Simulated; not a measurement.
# Pd(100) / 2 layers LiH / Pd(100) under bias, part 2 of 2

Wanted: I(V), the biased transmission and the potential profile of Pd(100) / 2 layers LiH / Pd(100).

unnamed code; plane-wave DFT, PBE+D3(BJ), PAW files; relaxation of a short slab with its lowest layers held; PAW set soft_1 (the session's first sound run).

So far. Step 2 (Relaxation of a short slab): The largest force component on a free atom ends at 0.0039 eV/Å, under the tolerance of 0.03, after 6 steps.

### 3. Current against voltage

Bulk layers are now laid under and over the relaxed middle, so that the leads repeat exactly. The density is solved on a 7×7 mesh with one point along the slab's normal, since vacuum closes the cell; the transmission takes a finer 20×20 mesh, because tunnelling weighs small parts of the zone. The current is taken at 300 K, and the energy step of 0.036 eV resolves that Fermi function; the density is filled with the wider smearing of 0.1 eV, which the coarser mesh needs. The outer part of each lead acts as a reservoir.

This step: plane-wave DFT, PBE, PAW files; density and current solved under bias between two reservoirs (Landauer), middle relaxed in a short slab, bulk layers laid on; PAW set soft_1.

System of this step: Pd(100) / 2 layers LiH / Pd(100). The cell holds 29 atoms: 25 Pd, 2 H and 2 Li. Cell: a = 2.751 Å, b = 2.751 Å, c = 64.236 Å, α = 90.0°, β = 90.0°, γ = 90.0°. It derives from LiH and Pd. Regions: left lead, 13 atoms (13 Pd); barrier, 4 atoms (2 H and 2 Li); right lead, 12 atoms (12 Pd). Vacuum lies along c.

File input.yaml:

```yaml
crystal:
  lattice:
    - [2.7505039575, 0.0, 0.0]
    - [0.0, 2.7505039575, 0.0]
    - [0.0, 0.0, 64.2359815899]
  atoms:
    - { symbol: Pd, position: [0.0, 0.0, 0.1089731927] }
    - { symbol: Pd, position: [0.5, 0.5, 0.1392506159] }
    - { symbol: Pd, position: [0.0, 0.0, 0.1695280391] }
    - { symbol: Pd, position: [0.5, 0.5, 0.1998054623] }
    - { symbol: Pd, position: [0.0, 0.0, 0.2300828855] }
    - { symbol: Pd, position: [0.5, 0.5, 0.2603603088] }
    - { symbol: Pd, position: [0.0, 0.0, 0.290637732] }
    - { symbol: Pd, position: [0.5, 0.5, 0.3209151552] }
    - { symbol: Pd, position: [0.0, 0.0, 0.3511925784] }
    - { symbol: Pd, position: [0.5, 0.5, 0.3814700016] }
    - { symbol: Pd, position: [0.0, 0.0, 0.4117474248] }
    - { symbol: Pd, position: [0.5, 0.5, 0.4423001185] }
    - { symbol: Pd, position: [0.0, 0.0, 0.4734585167] }
    - { symbol: H, position: [0.0, 0.0, 0.5002145805] }
    - { symbol: Li, position: [0.5, 0.5, 0.4994895095] }
    - { symbol: H, position: [0.5, 0.5, 0.5303308452] }
    - { symbol: Li, position: [0.0, 0.0, 0.5310549012] }
    - { symbol: Pd, position: [0.5, 0.5, 0.5570876621] }
    - { symbol: Pd, position: [0.0, 0.0, 0.5882525752] }
    - { symbol: Pd, position: [0.5, 0.5, 0.6185299984] }
    - { symbol: Pd, position: [0.0, 0.0, 0.6488074216] }
    - { symbol: Pd, position: [0.5, 0.5, 0.6790848448] }
    - { symbol: Pd, position: [0.0, 0.0, 0.709362268] }
    - { symbol: Pd, position: [0.5, 0.5, 0.7396396912] }
    - { symbol: Pd, position: [0.0, 0.0, 0.7699171145] }
    - { symbol: Pd, position: [0.5, 0.5, 0.8001945377] }
    - { symbol: Pd, position: [0.0, 0.0, 0.8304719609] }
    - { symbol: Pd, position: [0.5, 0.5, 0.8607493841] }
    - { symbol: Pd, position: [0.0, 0.0, 0.8910268073] }
kpoints:
  mp_grid: { grid: [7, 7, 1] }
hamiltonian:
  xc: pbe
  pseudopotentials: { kind: paw, paw: { folder: soft_1 } }
scf:
  occupations: { method: fermi_dirac, width: 0.1 }
  max_iter: 80
output:
  current_voltage:
    leads: [[4, 6], [23, 25]]
    bias: [0.25, 0.5, 1.0]
    kmesh: [20, 20]
    de: 0.036
    electrode_ends: [12, 17]
  write_potential: true
  write_density: true
  volumetric_format: npy
  elf: true
```

Command:

```
> dft run input.yaml --threads 4 --pin off --max-ram 15360MiB --backend cpu --events-out ev --progress --plain --runs-dir out
```

Numbers of over 12 decimals in the logs are rounded to 6 here.

The program printed:

```text
[...]
Crystal: 29 atoms, lattice volume = 485.963 Å³
Basis set: ecut = 420 eV, 9675 PW (Γ)
Bands: 275, of which v1, the nominal top of the filled ones, is band 229 counted from 1 (228 counted from 0)
Symmetry: 8 space group operations
[...]
k-points: 10 of 49
[...]
SCF iter   1: F=—  HF=-174800.384131 eV  |F-HF|=—  |Δ(HF+E_count)|=         —  Δρ=1.58e-1  dr2=1.22e3  ethr=3.10e-3  ⟨swp⟩=6.2  Hψ=10726  notcnv=0  defer=67
[...]
SCF iter  15: F=-174764.715852 eV  HF=-174764.715852 eV  |F-HF|=4.29e-8  |Δ(HF+E_count)|=   1.89e-9  Δρ=1.71e-6  dr2=4.58e-8  ethr=2.18e-11  ⟨swp⟩=12.7  Hψ=10022  notcnv=0
SCF 1 converged in 15 iterations: F = -174764.715852 eV  dr2 = 4.58e-8
[...]
bias +0 V, iteration  1: dr2 3.80e-1 eV, mean Fermi level 14.1929 eV
bias +0 V, iteration  2: dr2 1.63e-2 eV, mean Fermi level 14.1881 eV
bias +0 V, iteration  3: dr2 6.30e-3 eV, mean Fermi level 14.1949 eV
bias +0 V, iteration  4: dr2 8.85e-4 eV, mean Fermi level 14.1914 eV
bias +0 V, iteration  5: dr2 1.51e-4 eV, mean Fermi level 14.1930 eV
bias +0 V, iteration  6: dr2 2.01e-5 eV, mean Fermi level 14.1928 eV
bias +0 V, iteration  7: dr2 4.39e-6 eV, mean Fermi level 14.1928 eV
bias +0 V, iteration  8: dr2 1.20e-6 eV, mean Fermi level 14.1927 eV
bias +0 V, iteration  9: dr2 2.39e-7 eV, mean Fermi level 14.1927 eV
bias +0 V, iteration 10: dr2 3.46e-8 eV, mean Fermi level 14.1927 eV
bias +0.25 V, iteration  1: dr2 6.67e2 eV, mean Fermi level 14.2051 eV
bias +0.25 V, iteration  2: dr2 1.11e2 eV, mean Fermi level 14.1872 eV
bias +0.25 V, iteration  3: dr2 2.41e-1 eV, mean Fermi level 14.1886 eV
bias +0.25 V, iteration  4: dr2 7.54e-3 eV, mean Fermi level 14.1848 eV
bias +0.25 V, iteration  5: dr2 1.57e-3 eV, mean Fermi level 14.1860 eV
bias +0.25 V, iteration  6: dr2 2.28e-4 eV, mean Fermi level 14.1855 eV
bias +0.25 V, iteration  7: dr2 1.34e-4 eV, mean Fermi level 14.1856 eV
bias +0.25 V, iteration  8: dr2 6.08e-6 eV, mean Fermi level 14.1856 eV
bias +0.25 V, iteration  9: dr2 3.03e-6 eV, mean Fermi level 14.1856 eV
bias +0.25 V, iteration 10: dr2 4.34e-7 eV, mean Fermi level 14.1856 eV
bias +0.25 V, iteration 11: dr2 8.12e-8 eV, mean Fermi level 14.1856 eV
bias +0.5 V, iteration  1: dr2 1.18e0 eV, mean Fermi level 14.1806 eV
bias +0.5 V, iteration  2: dr2 2.29e-1 eV, mean Fermi level 14.1802 eV
bias +0.5 V, iteration  3: dr2 7.39e-1 eV, mean Fermi level 14.1822 eV
bias +0.5 V, iteration  4: dr2 3.41e-2 eV, mean Fermi level 14.1828 eV
bias +0.5 V, iteration  5: dr2 1.03e-3 eV, mean Fermi level 14.1827 eV
bias +0.5 V, iteration  6: dr2 7.96e-4 eV, mean Fermi level 14.1832 eV
bias +0.5 V, iteration  7: dr2 1.99e-4 eV, mean Fermi level 14.1830 eV
bias +0.5 V, iteration  8: dr2 9.26e-5 eV, mean Fermi level 14.1830 eV
bias +0.5 V, iteration  9: dr2 1.79e-5 eV, mean Fermi level 14.1830 eV
bias +0.5 V, iteration 10: dr2 2.28e-6 eV, mean Fermi level 14.1830 eV
bias +0.5 V, iteration 11: dr2 8.36e-7 eV, mean Fermi level 14.1830 eV
bias +0.5 V, iteration 12: dr2 3.48e-7 eV, mean Fermi level 14.1830 eV
bias +0.5 V, iteration 13: dr2 1.30e-7 eV, mean Fermi level 14.1830 eV
bias +0.5 V, iteration 14: dr2 6.13e-8 eV, mean Fermi level 14.1830 eV
bias +1 V, iteration  1: dr2 8.73e-1 eV, mean Fermi level 14.1709 eV
bias +1 V, iteration  2: dr2 3.44e0 eV, mean Fermi level 14.1665 eV
bias +1 V, iteration  3: dr2 3.78e-1 eV, mean Fermi level 14.1702 eV
bias +1 V, iteration  4: dr2 8.34e-1 eV, mean Fermi level 14.1669 eV
bias +1 V, iteration  5: dr2 1.23e-1 eV, mean Fermi level 14.1667 eV
[...]
bias +1 V, iteration 10: dr2 9.00e-5 eV, mean Fermi level 14.1666 eV
bias +1 V, iteration 11: dr2 7.49e-5 eV, mean Fermi level 14.1667 eV
bias +1 V, iteration 12: dr2 1.97e-5 eV, mean Fermi level 14.1666 eV
bias +1 V, iteration 13: dr2 1.61e-5 eV, mean Fermi level 14.1666 eV
bias +1 V, iteration 14: dr2 4.79e-6 eV, mean Fermi level 14.1666 eV
bias +1 V, iteration 15: dr2 2.52e-6 eV, mean Fermi level 14.1667 eV
bias +1 V, iteration 16: dr2 9.83e-7 eV, mean Fermi level 14.1667 eV
bias +1 V, iteration 17: dr2 1.49e-6 eV, mean Fermi level 14.1667 eV
bias +1 V, iteration 18: dr2 1.33e-6 eV, mean Fermi level 14.1667 eV
bias +1 V, iteration 19: dr2 7.31e-7 eV, mean Fermi level 14.1667 eV
bias +1 V, iteration 20: dr2 1.16e-7 eV, mean Fermi level 14.1667 eV
bias +1 V, iteration 21: dr2 2.85e-8 eV, mean Fermi level 14.1667 eV
transmission: 297 of 2970 steps passed
transmission: 597 of 2970 steps passed
[...]
transmission: 3036 of 3036 steps passed
WARN: The output density's exchange-correlation potential varies sharply where the density is thin. Do not read a vacuum level from v_tot or v_xc, or from such a field of the output density. On a cell that repeats whose density bears no net charge and no dipole along the vacuum's axis use v_es (v_loc + v_h of the components); under efield.dipole_correction with no amplitude use v_es + v_field, which holds any externa [...]
SCF converged after 15 iterations
Free energy (F): -174764.715852 eV
[...]
Internal energy: -174763.163227 eV  (E = F + TS)
E sigma→0 (E₀):  -174763.939539 eV
Entropy (-TS):   -1.552625 eV (-53.539 meV/atom)
Fermi energy:    14.187026 eV
[...]
--- Band table (eV; the first three rows and the last of 10) ---
  k-point 0: bands = [... 225 lower, 13.7815, 13.8719, 13.9038, 13.9741, 13.9741, 13.9896, 14.0056, 14.0326, ... 42 higher]
  k-point 1: bands = [... 225 lower, 13.6574, 13.6788, 13.6943, 13.7115, 13.7798, 13.8549, 13.8961, 13.9656, ... 42 higher]
  k-point 2: bands = [... 225 lower, 13.7473, 13.8404, 13.8489, 13.9311, 13.9409, 13.9579, 14.0058, 14.0736, ... 42 higher]
  k-point 9: bands = [... 225 lower, 14.3947, 14.5354, 14.5359, 14.7388, 16.5223, 16.5689, 16.8334, 16.9573, ... 42 higher]
--- Current–voltage curve ---
  leads      : [4, 6] from 7.00 to 26.45 and [23, 25] from 37.79 to 57.24 Å, reservoirs outside 19.38 and 44.86
  electrodes : end at 30.41 and 35.79 Å
  density    : 310 bands, filled at a thermal energy of 1.000e-1 eV; current at 300 K
  bias (V)   current (A)   every other point   every other energy   edges, levels   drop (V)   electrons moved   misfit (meV)   iterations
        +0      0.0000e0            0.0000e0             0.0000e0        0.0000e0     +0.000            0.00e0           44.3   10
     +0.25     5.1328e-6           5.2111e-6            5.1330e-6       2.4712e-8     +0.226           1.77e-3           45.9   11
      +0.5     1.0440e-5           1.0176e-5            1.0445e-5       7.8529e-8     +0.463           6.22e-3           44.6   14
        +1     2.0379e-5           2.0190e-5            2.0382e-5       1.3992e-7     +0.923           9.33e-3           59.2   21
  At 0 V the conductance is 2.1792e-5 S, 2.8805e14 S/m².
```

It took 26 min on 4 threads of Arm Neoverse V2, shared host; peak memory 3.6 GiB; 79 min of CPU time.

Reading the cycles: dr2 is the Hartree energy of the density residual (eV), the measure of convergence; HF is the Harris–Foulkes estimate of the energy, which meets the free energy F at convergence.

This step gave:

```yaml
free_energy: -174764.7159 eV
energy_at_zero_smearing: -174763.9395 eV
fermi_energy: 14.19 eV
conductance_at_0_v: 2.88e14 S/m²
conductance_at_0_v_per_cell: 0.2813 G₀
current_at_0p25_v: 5.13e-6 A
voltage_drop_at_0p25_v: 0.2261 V
current_at_0p5_v: 1.04e-5 A
voltage_drop_at_0p5_v: 0.4634 V
current_at_1_v: 2.04e-5 A
voltage_drop_at_1_v: 0.9233 V
cell_area: 7.565 Å²
i_v_at_the_lowest_positive_bias_per_cell: 0.2650 G₀
```

Cell area 7.565 Å². The current through one cell, I by bias:

```csv
bias (V),"current through one cell, I (μA)"
0.000,0
0.250,5.13
0.500,10.4
1.000,20.4
```

Curves for up to five of the biases; the window between the two Fermi levels is ±V/2. The transmission per spin, zone mean by energy, zero at the mean Fermi level; read off at these points:

```csv
energy (eV),0 V,0.25 V,0.5 V,1 V
-0.792,-,-,-,0.178
-0.684,-,-,-,0.164
-0.576,-,-,-,0.199
-0.468,-,-,0.270,0.221
-0.324,-,0.354,0.312,0.218
-0.216,0.376,0.297,0.303,0.261
-0.180,0.381,0.291,0.307,0.273
-0.108,0.328,0.271,0.272,0.293
0.000,0.275,0.264,0.260,0.293
0.108,0.272,0.258,0.263,0.289
0.216,0.265,0.264,0.263,0.276
0.324,-,0.268,0.267,0.270
0.468,-,-,0.272,0.271
0.576,-,-,-,0.272
0.684,-,-,-,0.259
0.792,-,-,-,0.280
```

Open channels of the leads at 0 V, zone mean against energy, zero at the Fermi level:

```csv
energy (eV),channels left,channels right
-0.288,2.31,2.31
-0.252,2.26,2.28
-0.216,2.38,2.38
-0.180,2.47,2.47
-0.144,2.38,2.38
-0.108,2.11,2.11
-0.072,1.88,1.88
-0.036,1.63,1.63
0.000,1.39,1.39
0.036,1.25,1.23
0.072,1.13,1.13
0.108,1.08,1.08
0.144,0.912,0.912
0.180,0.902,0.902
0.216,0.912,0.912
0.252,0.723,0.723
0.288,0.623,0.623
```

Hartree potential energy less that at 0 V, planar mean against z:

```csv
z (Å),0.25 V (eV),0.5 V (eV),1 V (eV)
0.0,-0.00589,-0.00754,-0.0233
2.5,0.0505,0.105,0.203
5.0,0.104,0.213,0.419
7.5,0.117,0.239,0.472
10.0,0.117,0.238,0.470
12.5,0.115,0.235,0.464
15.0,0.113,0.231,0.456
17.5,0.104,0.218,0.427
20.0,0.104,0.219,0.426
22.5,0.106,0.224,0.436
25.0,0.106,0.223,0.435
27.5,0.0964,0.198,0.396
30.0,0.0953,0.202,0.420
32.5,0.0596,0.110,0.289
35.0,-0.0389,-0.145,-0.221
37.5,-0.106,-0.232,-0.458
40.0,-0.119,-0.243,-0.499
42.5,-0.119,-0.239,-0.489
45.0,-0.123,-0.243,-0.496
47.5,-0.124,-0.248,-0.505
50.0,-0.127,-0.249,-0.507
52.5,-0.129,-0.252,-0.513
55.0,-0.132,-0.259,-0.524
57.5,-0.133,-0.260,-0.527
60.0,-0.101,-0.197,-0.404
62.5,-0.0450,-0.0856,-0.180
```

ELF in the ca plane at fractional y = 0.000, with atoms of Pd and H and Li within 0.2 Å of it. It is the smooth field of the valence electrons, not physical close to the nuclei.

Ten even steps from '0' (0.04) to '9' (1.00), each cell a mean:
```
42111112322326998116600111124223311111332232
32111112333325886100001111113333211111233332
21111111222223442000011211111222111111122221
11111111111221111001112211111111111111111111
11111111122222221000012211111121111111112211
21111111333324774100001111112333111111123321
32111112333326997103300111123333311111233332
43111112322327999118820111124223311111332233
```
Columns run along c (16.0 Å, from fractional 0.42 to 0.67 of the cell), rows up along a (2.8 Å). Atoms in or near the plane, at fractional coordinates: Pd at (0.47, 0.00), H at (0.50, 0.00), Li at (0.53, 0.00), Pd at (0.59, 0.00), Pd at (0.65, 0.00).

Valence density in the ca plane at fractional y = 0.000, with atoms of Pd and H and Li within 0.2 Å of it. It is the smooth field of the valence electrons, not physical close to the nuclei.

Values in e/Å³, 5 rows by 16 columns, each cell a mean:
```
 2  0  1  9  2  1  0  2  0  0  5  5  0  0  7  4
 0  0  0  1  0  0  0  0  0  0  1  1  0  0  1  1
 0  0  0  0  0  0  0  0  0  0  0  0  0  0  0  0
 1  0  0  3  1  0  0  0  0  0  2  2  0  0  2  1
 2  0  1 12  2  1  0  4  0  0  7  7  0  0  9  6
```
Columns run along c (16.0 Å, from fractional 0.42 to 0.67 of the cell), rows up along a (2.8 Å). Atoms in or near the plane, at fractional coordinates: Pd at (0.47, 0.00), H at (0.50, 0.00), Li at (0.53, 0.00), Pd at (0.59, 0.00), Pd at (0.65, 0.00).

Electrostatic potential energy in the ca plane at fractional y = 0.000, with atoms of Pd and H and Li within 0.2 Å of it. With pseudopotentials it is smooth inside the atoms' cores, unlike the true potential.

Values in eV, 5 rows by 16 columns, each cell a mean:
```
  2  17  -1 -39   7  17  -2 -39   3   7   3  -2  16  13 -34 -12
 14  16  13   0  15  16  12   0  14  15  14  13  15  16   2  10
 16  15  16  13  16  15  16  13  15  15  15  15  15  16  13  15
 10  16   9 -14  12  16   8 -14  12  14  11   9  16  15 -11   3
 -1  17  -4 -46   4  17  -7 -46  -3   0  -1  -8  17  12 -40 -17
```
Columns run along c (16.0 Å, from fractional 0.36 to 0.61 of the cell; values clipped at the 3rd and 97th percentile), rows up along a (2.8 Å). Atoms in or near the plane, at fractional coordinates: Pd at (0.41, 0.00), Pd at (0.47, 0.00), H at (0.50, 0.00), Li at (0.53, 0.00), Pd at (0.59, 0.00).

The biased cycles converged, and the potential of a lead differs from one period to the next by at most 59 meV, more than the few hundredths of an eV wanted.

By hand: at 1 V the transmission averages 0.264 per spin between −V/2 and V/2, so I ≈ G0 T V = 7.748×10⁻⁵ S × 0.264 × 1 V = 2.0e-5 A, against 2.0e-5 A from the program's sum.

### 4. Differences of the sweep

This step: plane-wave DFT, PBE, PAW files; density and current solved under bias between two reservoirs (Landauer), differences of the sweep; PAW set soft_1.

Table of dI/dV by differences by bias:

```csv
bias (V),dI/dV by differences (G0 a cell)
0.125,0.265
0.375,0.274
0.750,0.257
```

### 5. Summary of results

- conductance at 0 V: 2.9e14 S/m²
- current density at 0.25 V: 6.78e13 A/m²
- current density at 0.5 V: 1.38e14 A/m²
- current density at 1 V: 2.69e14 A/m²
- voltage drop at 1 V: 0.923 V

In words: The junction passes 2.7e14 A/m² at 1 V and has a conductance of 2.9e14 S/m² at 0 V. With 0.28 G0 per surface cell the junction lies between tunnelling and contact. 92.3 % of the bias falls between the cuts in the two leads at 1 V, the rest at the reservoirs. I/V changes by a factor of 0.99 from 0.25 to 1 V: the curve is close to ohmic. The leads' potential fails to repeat by up to 59 meV, more than the few hundredths of an eV wanted. On every other k-point the current differs by up to 2.5 % (at 0.5 V), a sign, though no proof, that the mesh serves. So thin a layer is no tunnel barrier yet. The LiH is strained by -4.7 % in plane.

[Logs are printed without paths, hosts, clocks, repeated set-up lines and the standing remarks that a program may print on its own settings, such as how far it seeks lower states.]

[Hosts, paths, dates, database ids (printed as entryN), source tags and the programs' standing remarks are cut or masked in the printed files.]
